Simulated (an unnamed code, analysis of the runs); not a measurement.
# Transmission past a defect: zigzag graphene nanoribbon (N = 4, H edges), H placed on top of one C, part 2 of 2

Wanted: the relaxed defect and the transmission past it, beside the channels of the perfect wire.

unnamed code; DFT PBE, plane waves, PAW; relaxation of a wire's period (the session's first sound run).

So far, conductance of the lead as this run defines it (G₀): step 3 (the perfect wire) 1.00.

## 5. The open system

This step: DFT PBE, plane waves, PAW; transmission of a junction in a wire (unnamed code).

The cell is now read as a scatterer between two semi-infinite leads, named by two sites one period apart. The scattering states in its self-consistent potential are matched to the leads' states at each energy. One point across is taken, as for a wire in vacuum.

input.yaml

```yaml
crystal:
  lattice:
    - [16.24, 0.0, 0.0]
    - [0.0, 7.0, 0.0]
    - [0.0, 0.0, 22.1619184381]
  atoms:
    - { symbol: H, position: [0.214140537, 0.5, -1.0e-10] }
    - { symbol: C, position: [0.28138967, 0.5, -1.0e-10], spin: 0.13 }
    - { symbol: C, position: [0.455769488, 0.5, -1.0e-10] }
    - { symbol: C, position: [0.544230512, 0.5, -1.0e-10] }
    - { symbol: C, position: [0.71861033, 0.5, -1.0e-10], spin: 0.13 }
    - { symbol: H, position: [0.785859463, 0.5, -1.0e-10] }
    - { symbol: C, position: [0.323314848, 0.5, 0.0555555559] }
    - { symbol: C, position: [0.412337909, 0.5, 0.0555555559] }
    - { symbol: C, position: [0.587662091, 0.5, 0.0555555559] }
    - { symbol: C, position: [0.676685152, 0.5, 0.0555555559] }
    - { symbol: H, position: [0.214140537, 0.5, 0.1111111109] }
    - { symbol: C, position: [0.28138967, 0.5, 0.1111111109], spin: 0.13 }
    - { symbol: C, position: [0.455769488, 0.5, 0.1111111109] }
    - { symbol: C, position: [0.544230512, 0.5, 0.1111111109] }
    - { symbol: C, position: [0.71861033, 0.5, 0.1111111109], spin: 0.13 }
    - { symbol: H, position: [0.785859463, 0.5, 0.1111111109] }
    - { symbol: C, position: [0.323314848, 0.5, 0.1666666669] }
    - { symbol: C, position: [0.412337909, 0.5, 0.1666666669] }
    - { symbol: C, position: [0.587662091, 0.5, 0.1666666669] }
    - { symbol: C, position: [0.676685152, 0.5, 0.1666666669] }
    - { symbol: H, position: [0.214140537, 0.5, 0.2222222219] }
    - { symbol: C, position: [0.28138967, 0.5, 0.2222222219], spin: 0.13 }
    - { symbol: C, position: [0.455769488, 0.5, 0.2222222219] }
    - { symbol: C, position: [0.544230512, 0.5, 0.2222222219] }
    - { symbol: C, position: [0.71861033, 0.5, 0.2222222219], spin: 0.13 }
    - { symbol: H, position: [0.785859463, 0.5, 0.2222222219] }
    - { symbol: C, position: [0.323314848, 0.5, 0.2777777779] }
    - { symbol: C, position: [0.412337909, 0.5, 0.2777777779] }
    - { symbol: C, position: [0.587662091, 0.5, 0.2777777779] }
    - { symbol: C, position: [0.676685152, 0.5, 0.2777777779] }
[... 55 atom lines left out ...]
    - { symbol: H, position: [0.785859463, 0.5, 0.8888888889] }
    - { symbol: C, position: [0.323314848, 0.5, 0.9444444444] }
    - { symbol: C, position: [0.412337909, 0.5, 0.9444444444] }
    - { symbol: C, position: [0.587662091, 0.5, 0.9444444444] }
    - { symbol: C, position: [0.676685152, 0.5, 0.9444444444] }
    - { symbol: H, position: [0.2619019101, 0.7223953488, 0.4440331167] }
magnetization:
  spin_polarized: true
kpoints:
  mp_grid: { grid: [1, 1, 4] }
scf:
  occupations: { method: fermi_dirac, width: 0.05 }
hamiltonian:
  xc: pbe
output:
  transmission:
    e_range: [-1.26, 1.26]
    de: 0.035
    kmesh: [1, 1]
    reduced_basis: true
    leads: [[81, 1]]
  dos: { projected: true, e_range: [-4, 3] }
  write_potential: true
  write_density: true
  volumetric_format: npy
  elf: true
basis:
  ecutwfc: "350 eV"
```

Command:

```
$ dft run input.yaml --threads 4 --pin off --max-ram 16384MiB --backend cpu --events-out ev --progress --plain --runs-dir out
```

Wall time 40 min (4 threads of Arm Neoverse V2, shared host); peak memory 7.5 GiB.

Numbers from this step:

* energy at zero smearing: -18364.0953 eV
* total moment: 2.523 μB
* absolute moment: 3.719 μB
* transmission at the energy nearest the Fermi level, spin up: 0.8442
* transmission at the energy nearest the Fermi level, spin down: 0.8739
* step of the lead's Hamiltonian: 31.1 meV
* conductance of the junction: 0.8545 G₀

Table of transmission by energy, zero at the Fermi level:

| energy (eV) | spin up | spin down |
| --- | --- | --- |
| -1.26 | 0.276 | 0.305 |
| -1.19 | 0.370 | 0.403 |
| -1.12 | 0.457 | 0.488 |
| -1.05 | 0.535 | 0.559 |
| -0.98 | 0.605 | 0.618 |
| -0.91 | 0.668 | 0.666 |
| -0.84 | 0.723 | 0.706 |
| -0.77 | 0.773 | 0.738 |
| -0.70 | 0.818 | 0.765 |
| -0.63 | 0.860 | 0.787 |
| -0.59 | 0.880 | 0.797 |
| -0.53 | 0.917 | 0.813 |
| -0.46 | 0.953 | 0.827 |
| -0.39 | 1.83 | 0.839 |
| -0.32 | 1.91 | 0.849 |
| -0.28 | 2.15 | 0.853 |
| -0.24 | 0.0489 | 0.857 |
| -0.17 | 0.258 | 0.864 |
| -0.10 | 0.768 | 0.870 |
| -0.04 | 0.832 | 0.874 |
| 0.00 | 0.844 | 0.874 |
| 0.04 | 0.852 | 0.872 |
| 0.10 | 0.860 | 0.821 |
| 0.17 | 0.864 | 1.94 |
| 0.21 | 0.864 | 0 |
| 0.24 | 0.864 | 2.69 |
| 0.32 | 0.863 | 0.988 |
| 0.39 | 0.859 | 0.971 |
| 0.46 | 0.854 | 0.952 |
| 0.53 | 0.848 | 0.933 |
| 0.59 | 0.839 | 0.913 |
| 0.63 | 0.834 | 0.902 |
| 0.70 | 0.822 | 0.878 |
| 0.77 | 0.807 | 0.852 |
| 0.84 | 0.788 | 0.823 |
| 0.91 | 0.764 | 0.789 |
| 0.98 | 0.735 | 0.749 |
| 1.05 | 0.698 | 0.703 |
| 1.12 | 0.652 | 0.648 |
| 1.19 | 0.594 | 0.583 |
| 1.26 | 0.522 | 0.505 |

Open channels of the lead against energy, zero at the Fermi level:

| energy (eV) | spin up | spin down |
| --- | --- | --- |
| -1.26 | 1 | 1 |
| -1.19 | 1 | 1 |
| -1.08 | 1 | 1 |
| -1.01 | 1 | 1 |
| -0.91 | 1 | 1 |
| -0.84 | 1 | 1 |
| -0.73 | 1 | 1 |
| -0.67 | 1 | 1 |
| -0.56 | 1 | 1 |
| -0.49 | 1 | 1 |
| -0.39 | 2 | 1 |
| -0.32 | 2 | 1 |
| -0.21 | 1 | 1 |
| -0.14 | 1 | 1 |
| -0.04 | 1 | 1 |
| 0.00 | 1 | 1 |
| 0.04 | 1 | 1 |
| 0.14 | 1 | 1 |
| 0.21 | 1 | 0 |
| 0.32 | 1 | 1 |
| 0.39 | 1 | 1 |
| 0.49 | 1 | 1 |
| 0.56 | 1 | 1 |
| 0.67 | 1 | 1 |
| 0.73 | 1 | 1 |
| 0.84 | 1 | 1 |
| 0.91 | 1 | 1 |
| 1.01 | 1 | 1 |
| 1.08 | 1 | 1 |
| 1.19 | 1 | 1 |
| 1.26 | 1 | 1 |

Projected DOS an atom over height of the atomic layer and energy from the Fermi level.  broadened by a Gaussian of 0.15 eV, since few k-points sample the long cell.

Values in states/eV, 12 rows by 16 columns, each cell a mean:
```
0.050 0.024 0.053 0.039 0.034 0.066 0.046 0.071 0.042 0.027 0.053 0.036 0.037 0.047 0.022 0.041
0.034 0.036 0.027 0.036 0.026 0.037 0.033 0.042 0.024 0.031 0.035 0.029 0.037 0.028 0.039 0.027
0.045 0.088 0.052 0.069 0.057 0.057 0.058 0.052 0.066 0.053 0.070 0.064 0.067 0.080 0.058 0.094
0.046 0.107 0.059 0.075 0.061 0.058 0.057 0.052 0.068 0.060 0.077 0.079 0.076 0.107 0.059 0.130
0.048 0.076 0.046 0.066 0.051 0.053 0.055 0.051 0.057 0.051 0.066 0.055 0.064 0.060 0.061 0.067
0.053 0.026 0.054 0.045 0.034 0.059 0.040 0.063 0.043 0.030 0.059 0.036 0.040 0.048 0.023 0.041
0.034 0.062 0.071 0.046 0.069 0.079 0.057 0.077 0.075 0.053 0.052 0.074 0.042 0.042 0.063 0.049
0.157 0.130 0.122 0.136 0.144 0.145 0.096 0.147 0.131 0.153 0.118 0.129 0.148 0.124 0.136 0.109
0.220 0.127 0.192 0.188 0.192 0.193 0.110 0.204 0.152 0.229 0.163 0.168 0.175 0.164 0.212 0.139
0.223 0.171 0.218 0.190 0.180 0.178 0.113 0.182 0.152 0.209 0.189 0.204 0.196 0.179 0.208 0.161
0.280 0.234 0.264 0.224 0.235 0.281 0.205 0.304 0.213 0.251 0.226 0.264 0.256 0.230 0.297 0.215
0.312 0.224 0.242 0.230 0.266 0.298 0.217 0.313 0.246 0.272 0.209 0.247 0.272 0.239 0.251 0.205
```
Columns: height of the atomic layer (Å) from 1.23 to 22.2; rows upwards: energy from the Fermi level (eV) from -3.98 to 1.47.

Spin density in the ca plane at fractional y = 0.501, with atoms of H and C within 0.2 Å of it.

Values in units of 1e-2 e/Å³, 13 rows by 16 columns, each cell a mean:
```
 0.0  0.0  0.0  0.0  0.0  0.0  0.0  0.0  0.0  0.0  0.0  0.0  0.0  0.0  0.0  0.0
 0.0  0.0  0.0  0.0  0.0  0.0  0.0  0.0  0.0  0.0  0.0  0.0  0.0  0.0  0.0  0.0
-0.3 -0.1 -0.4 -0.1 -0.2 -0.3 -0.1 -0.4 -0.1 -0.3 -0.2 -0.1 -0.4 -0.1 -0.3 -0.2
 2.0 -0.5  2.9 -0.3  1.2  1.6 -0.4  3.0 -0.4  1.7  1.2 -0.3  3.0 -0.5  2.0  0.7
-0.1 -0.7  0.0 -0.6 -0.2 -0.2 -0.7  0.0 -0.7 -0.2 -0.2 -0.7  0.0 -0.7 -0.1 -0.3
-0.2  0.6 -0.3  0.5 -0.1 -0.1  0.6 -0.3  0.6 -0.1  0.0  0.5 -0.3  0.6 -0.2  0.0
 0.0  0.0  0.0  0.0  0.0  0.0  0.0  0.0  0.0  0.0  0.0  0.0  0.0  0.0  0.0  0.0
 0.0  0.0  0.0  0.1  0.0  0.0  0.2  0.0  0.2  0.1  0.1  0.2  0.0  0.2  0.0  0.0
 0.0 -0.5  0.1 -0.3 -0.1  0.0 -0.1  0.0 -0.1  0.0  0.0 -0.1  0.0 -0.1  0.0 -0.1
 1.5 -0.1  1.5 -0.1  0.3  0.3  0.0  0.1  0.0  0.0  0.0  0.0  0.1  0.0  0.4  0.2
-0.2  0.0 -0.2  0.0  0.0 -0.1  0.0  0.0  0.0  0.0  0.0  0.0  0.0  0.0 -0.1  0.0
 0.0  0.0  0.0  0.0  0.0  0.0  0.0  0.0  0.0  0.0  0.0  0.0  0.0  0.0  0.0  0.0
 0.0  0.0  0.0  0.0  0.0  0.0  0.0  0.0  0.0  0.0  0.0  0.0  0.0  0.0  0.0  0.0
```
Columns run along c (16.0 Å, from fractional 0.00 to 0.72 of the cell), rows up along a (16.2 Å). Atoms in or near the plane, at fractional coordinates: C at (0.06, 0.32), C at (0.06, 0.41), C at (0.06, 0.59), C at (0.06, 0.68), H at (0.11, 0.21), C at (0.11, 0.28), C at (0.11, 0.46), C at (0.11, 0.54), C at (0.11, 0.72), H at (0.11, 0.79), C at (0.17, 0.32), C at (0.17, 0.41), C at (0.17, 0.59), C at (0.17, 0.68) and more.

Valence density in the ca plane at fractional y = 0.501, with atoms of H and C within 0.2 Å of it. It is the smooth field of the valence electrons, not physical close to the nuclei.

Ten even steps from '0' (0.0 e/Å³) to '9' (1.9 e/Å³), each cell a mean:
```
00000000000000000000000000000000000000000000
00000000000000000000000000000000000000000000
00000000000000000000000000000000000000000000
00000000000000000000000000000000000000000000
00023100013200002310000231000132000013200002
00378310148720015951002793101387200159520026
44799754589964469996447998545899744689964469
99866799976689997679998667999766899975699986
97311279621138952125983112696211389521149841
99533589843369974347996335898533699743479963
77999987899987789998779999878999977899987789
11489521259841137973114895212598411269731138
23599632369842247974225896323699522479842258
89988998887888898889899889989988998998898998
98422379631248952126984213797312489621259852
98422379621137852125984213797312489621259852
89988998754567898789899889989988999997899998
22589632247632247974225896323698522479842248
00267200037610014741002683000386200148510015
00011000001100000100000110000011000001100001
00000000000000000000000000000000000000000000
00000000000000000000000000000000000000000000
00000000000000000000000000000000000000000000
00000000000000000000000000000000000000000000
```
Columns run along c (16.0 Å, from fractional 0.28 to 1.00 of the cell), rows up along a (16.2 Å). Atoms in or near the plane, at fractional coordinates: H at (0.00, 0.21), C at (0.00, 0.28), C at (0.00, 0.46), C at (0.00, 0.54), C at (0.00, 0.72), H at (0.00, 0.79), H at (0.33, 0.21), C at (0.33, 0.28), C at (0.33, 0.46), C at (0.33, 0.54), C at (0.33, 0.72), H at (0.33, 0.79), C at (0.39, 0.32), C at (0.39, 0.41) and more.

ELF in the ca plane at fractional y = 0.501, with atoms of H and C within 0.2 Å of it. It is the smooth field of the valence electrons, not physical close to the nuclei.

Ten even steps from '0' (0.00 × 1e-1) to '9' (9.97 × 1e-1), each cell a mean:
```
00000000000000000000000000000000000000000000
00000000000000000000000000000000000000000000
00022000012100001210000220000022000012100001
00588600168840037872004886101688400279830048
02899930499981069996018999303999820599960179
02799820389961158984016998303899720489951169
46733664662475475257457426646623754752575574
24865852675683277477247658625756842774773376
87411477631157762126775113787311577620267751
34644653553464365356346436535644643653563465
46843874773586586268568438747834865872685685
12566621366652146664125666313666521366641246
24654642464553355455335546424645633554553355
36854863784685487478458648737845854874784586
55522565642355553236555324656422555642355553
56522466641256653236565224656422565631366653
36854863786685487478358648736845853873784486
34654643566763355465346546535645643564563365
02899830499971059995017999303899720599961179
01899920399971059995017999303999810599960179
00377400047620015761003674000477300157620026
00001000000000000100000010000010000001000000
00000000000000000000000000000000000000000000
00000000000000000000000000000000000000000000
```
Columns run along c (16.0 Å, from fractional 0.28 to 1.00 of the cell), rows up along a (16.2 Å). Atoms in or near the plane, at fractional coordinates: H at (0.00, 0.21), C at (0.00, 0.28), C at (0.00, 0.46), C at (0.00, 0.54), C at (0.00, 0.72), H at (0.00, 0.79), H at (0.33, 0.21), C at (0.33, 0.28), C at (0.33, 0.46), C at (0.33, 0.54), C at (0.33, 0.72), H at (0.33, 0.79), C at (0.39, 0.32), C at (0.39, 0.41) and more.

By hand: the program gives 5.8243 × 10^13 S/m² over the cell's cross-section of 113.68 Å² = 1.137 × 10^-18 m², so one cell conducts 6.621 × 10^-5 S. Divided by G0 = 2e²/h = 7.748 × 10^-5 S this is 0.855 G0, a resistance of 15.1 kΩ.

The conductance is 0.855 G₀, with 1 spin-up and 1 spin-down channels open in the lead. The lead's Hamiltonian steps by 31.1 meV, which the program calls too much for a lead. The largest term of the program's error estimate is 22 %, from the energy spacing.

## 6. Conductance and thermopower from T(E)

This step: Landauer integrals over the computed T(E), interpolated linearly between its energies (analysis of the runs above).

Conductance and thermopower are moments of T(E) over the thermal window; sliding the window along E stands for a gate that leaves T(E) rigid.

Numbers from this step:

- conductance at 300 K, interpolated from T(E): 0.8520 G₀
- thermopower at 300 K: -0.8852 μV/K
- Lorenz number over L0: 0.9650
- spin polarisation of the transmission: -1.733 %

T(E) held rigid; rough near sharp steps of T(E). The conductance at 300 K by shift of the leads' level:

| shift of the leads' level (eV) | conductance at 300 K (G₀) |
| --- | --- |
| -0.900 | 0.672 |
| -0.800 | 0.737 |
| -0.750 | 0.765 |
| -0.650 | 0.814 |
| -0.550 | 0.857 |
| -0.450 | 0.952 |
| -0.400 | 1.12 |
| -0.300 | 1.21 |
| -0.200 | 0.626 |
| -0.150 | 0.690 |
| -0.050 | 0.837 |
| 0.050 | 0.845 |
| 0.150 | 0.861 |
| 0.200 | 0.992 |
| 0.300 | 1.02 |
| 0.400 | 0.915 |
| 0.450 | 0.904 |
| 0.550 | 0.885 |
| 0.650 | 0.862 |
| 0.750 | 0.835 |
| 0.800 | 0.819 |
| 0.900 | 0.779 |

T(E) held rigid; rough near sharp steps of T(E). Thermopower at 300 K against shift of the leads' level:

| shift of the leads' level (eV) | thermopower at 300 K (μV/K) |
| --- | --- |
| -0.900 | -7.88 |
| -0.800 | -5.84 |
| -0.750 | -5.11 |
| -0.650 | -4.05 |
| -0.550 | -4.29 |
| -0.450 | -17.5 |
| -0.400 | -21.8 |
| -0.300 | 24.0 |
| -0.200 | 15.4 |
| -0.150 | -18.6 |
| -0.050 | -5.11 |
| 0.050 | 2.93 |
| 0.150 | -18.1 |
| 0.200 | -18.0 |
| 0.300 | 14.7 |
| 0.400 | 2.78 |
| 0.450 | 1.71 |
| 0.550 | 1.71 |
| 0.650 | 2.11 |
| 0.750 | 2.71 |
| 0.800 | 3.10 |
| 0.900 | 4.17 |

The two levels move by half the bias each and T(E) is held rigid. Table of current from the zero-bias T(E) by bias:

| bias (V) | current from the zero-bias T(E) (μA) |
| --- | --- |
| 0.000 | 0 |
| 0.100 | 6.57 |
| 0.200 | 13.0 |
| 0.300 | 19.0 |
| 0.400 | 25.1 |
| 0.500 | 32.0 |
| 0.600 | 40.3 |
| 0.700 | 48.9 |
| 0.800 | 57.2 |
| 0.900 | 64.7 |
| 1.000 | 71.7 |
| 1.100 | 78.5 |
| 1.200 | 85.2 |
| 1.300 | 91.8 |
| 1.400 | 98.2 |
| 1.500 | 104 |
| 1.600 | 111 |
| 1.700 | 117 |
| 1.800 | 122 |
| 1.900 | 128 |

By hand, Mott's formula: S = −(π²k²T/3e) d ln T/dE, and π²k²T/3e = 7.33 μV/K × eV at 300 K. The computed T is 1.68 at -0.070 eV and 1.72 at +0.070 eV (both spins added), so d ln T/dE ≈ 0.155 per eV and S ≈ -1.13 μV/K, against -0.885 from the integrals.

The thermopower is -0.885 μV/K. The Lorenz ratio is 0.96, where the Wiedemann-Franz law gives 1. Moving the level by up to 0.1 eV either way gives -13 to 2.9 μV/K.

## 7. Summary of results

* conductance of the perfect wire: 1.00 G₀
* conductance, H placed on top of one C: 0.855 G₀
* thermopower, H placed on top of one C: -0.885 μV/K

In words: Summed over the computed window, 74 % of the lead's open channels pass the defect; the conductance at 300 K is 0.855 G₀. With H placed on top of one C, 85 % of the conductance of that run's own lead (1.00 G₀) is left, so it scatters little at the Fermi level. Transport is coherent and elastic here: the atoms are frozen, so scattering by vibrations plays no part. In the perfect wire the moments were started parallel, and no opposed start was run; on zigzag edges the opposed order usually lies lower and opens a gap, so this is probably not the ground state. Adsorbates are named by the site where they were placed; the distances after each relaxation show where they ended. The free region is short: held atoms still bear up to 0.7 eV/Å after a relaxation. No search over magnetic orders was made; another may lie lower. In 1 run the program finds the step of the lead's Hamiltonian too large, so longer leads may change the transmission. One term of the program's error estimate for a conductance, of a junction or of the perfect wire, reaches 22 % in this session. A cutoff under the files' recommended one was taken to save time; its effect on T(E) was not tested here.

[Logs are printed without paths, hosts, clocks, repeated set-up lines and the standing remarks that a program may print on its own settings, such as how far it seeks lower states.]

[Hosts, paths, dates, database ids (printed as entryN), source tags and the programs' standing remarks are cut or masked in the printed files.]
